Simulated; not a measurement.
## 1T-PbCl2 monolayer in a perpendicular field

The cell holds 3 atoms: 2 Cl and 1 Pb. Its edges and angles: a = 4.328 Å, b = 4.328 Å, c = 21.038 Å, α = 90.0°, β = 90.0°, γ = 120.0°. Vacuum lies along c.

- method: plane-wave DFT, PBE-D3(BJ), built-in PAW (and 1 further level or step)
- program: unnamed code
- settings of one run: cutoff 420 eV, 18×18×1 k-mesh, smearing width 0.02585 eV, 1 layers, stack 1T-PbCl2 monolayer, PAW set soft 2
- cost: 4 runs, 2.4 min in all on 2 threads of Arm Neoverse V1, shared host (the runs of this entry)
- notes: The program’s warnings: xc potential rough in thin density. Semilocal functionals give gaps that are too small, and excitons are not included. Spin-orbit coupling is left out, which matters for the bands of elements this heavy.
- gap without field: 3.11 eV
- ionisation energy, upper face: 7.35 eV
- electron affinity, upper face: 4.23 eV
- equivalent conductor thickness, atoms held: 4.03 Å

The induced dipole equals that of a perfect conductor 4.03 Å thick, while the outer atoms lie 3.04 Å apart; an out-of-plane ε follows only once a thickness t is chosen, by 1 − 1/ε = 4.03 Å / t. The gap stays within 0.01 eV of 3.11 eV over the fields run, up to 0.1 V/Å in size.

## Honeycomb AlP monolayer in a perpendicular field

The cell holds 2 atoms: 1 P and 1 Al. Cell: a = 3.927 Å, b = 3.927 Å, c = 18.002 Å, α = 90.0°, β = 90.0°, γ = 120.0°. Vacuum lies along c.

* method: plane-wave DFT, PBE-D3(BJ), built-in PAW (and 1 further level or step)
* program: unnamed code
* settings of one run: cutoff 420 eV, 12×12×1 k-mesh, smearing width 0.02585 eV, 1 layers, stack honeycomb AlP monolayer, PAW set soft 2
* cost: 4 runs, 49 s in all on 2 threads of Arm Neoverse V1, shared host (the runs of this entry)
* notes: The program’s warnings: xc potential rough in thin density. Semilocal functionals give gaps that are too small, and excitons are not included.
* gap without field: 2.35 eV
* ionisation energy, upper face: 5.35 eV
* electron affinity, upper face: 3.00 eV
* equivalent conductor thickness, atoms held: 3.05 Å

The induced dipole equals that of a perfect conductor 3.05 Å thick, for a flat layer of atoms; an out-of-plane ε follows only once a thickness t is chosen, by 1 − 1/ε = 3.05 Å / t. The gap stays within 0.01 eV of 2.35 eV over the fields run, up to 0.1 V/Å in size.

[Hosts, paths, dates, database ids (printed as entryN), source tags and the programs' standing remarks are cut or masked in the printed files.]

[Maps of the electrostatic potential energy from the program leave out the sawtooth potential of an applied field or a dipole correction, so their vacuum need not be flat; planar profiles and work functions include it.]
